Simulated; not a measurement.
# TiC (model cell, started as CsCl type), mode at q = (0, -0.5, -0.5) of 356.6i cm⁻¹, pattern of space group no. 129: energy from the parent against largest atomic shift, fitted and tested on a withheld row

System: TiC (model cell, started as CsCl type), mode at q = (0, -0.5, -0.5) of 356.6i cm⁻¹, pattern of space group no. 129, 2 Ti and 2 C in the cell. Cell as run: a = 2.682, b = 3.793, c = 3.793 Å, angles 90.0, 90.0, 90.0°, 4 atoms. From the study “TiC (model cell, started as CsCl type): a soft mode frozen in”.

Method: DFT PBEsol, scalar-relativistic, plane waves, PAW. Settings shared by all rows: cutoff 420 eV, Methfessel-Paxton occupations, smearing width 0.15 eV. Each path keeps the symmetry of its pattern, so a lower phase may lie along a pattern not tried. The starting cell was built on a prototype and not taken from a measurement, so the phase need not exist.

Results; the value marked ? is withheld:

```tsv
largest atomic shift (Å)	energy from the parent (meV/atom)
0	0.0
0.04	-1.8
0.08	-7.9
0.14	-26.9
0.22	-65.1
0.32	-116.1
0.45	?
0.6	-141.1
```

Fit the rows given and predict the energy from the parent at largest atomic shift = 0.45 Å.

**Law.** Measured from the parent, where it is zero, the energy is expanded in even powers of the amplitude, as for a mode whose two signs are alike. In symbols, E = c2 u² + c4 u⁴ + c6 u⁶, with energy from the parent in meV/atom.

**Fit.** Least squares on 6 rows gives c2 = -1496.16, c4 = 3692.87 and c6 = -1737.71.

```tsv
largest atomic shift (Å)	computed	fit	computed − fit
0.04	-1.8	-2.38	0.58
0.08	-7.9	-9.42	1.52
0.14	-26.9	-27.92	1.02
0.22	-65.1	-63.96	-1.14
0.32	-116.1	-116.35	0.25
0.6	-141.1	-141.10	0.00
```

The quadratic term is negative, so the parent is unstable along this mode; the fit's minimum lies at u = 0.495 Å, 170 meV/atom down.

**Prediction.** At largest atomic shift = 0.45 Å the law predicts -165.97 meV/atom. The computed value is -162.9 meV/atom, 3.07 above the prediction (1.9 % of it). The row lies between fitted rows, so this is an interpolation. The miss is 3.3 times the rms residual of the fit, 0.92.

Measured cost of this study's runs, whether or not they are used above (PBEsol, TiC, cutoff 420 eV), all on 4 threads of Arm Neoverse V1, shared host:

| run | atoms | k-mesh | q-mesh | runs | wall time |
| --- | --- | --- | --- | --- | --- |
| SCF | 2 | 8×8×8 | – | 1 | 0.89 s |
| cell relaxation | 2 | 8×8×8 | – | 1 | 2 s |
| cell relaxation | 2 | 14×14×14 | – | 1 | 2 s |
| cell relaxation | 2 | 16×16×16 | – | 1 | 3 s |
| DFPT phonons | 2 | 16×16×16 | – | 1 | 7 s |
| DFPT phonons | 2 | 16×16×16 | 4×4×4 | 1 | 3.4 min |
| SCF | 4 | 14×10×10 | – | 8 | 1.8 to 3 s each |

[Logs are printed without paths, hosts, clocks, repeated set-up lines and the standing remarks that a program may print on its own settings, such as how far it seeks lower states.]

[Hosts, paths, dates, database ids (printed as entryN), source tags and the programs' standing remarks are cut or masked in the printed files.]
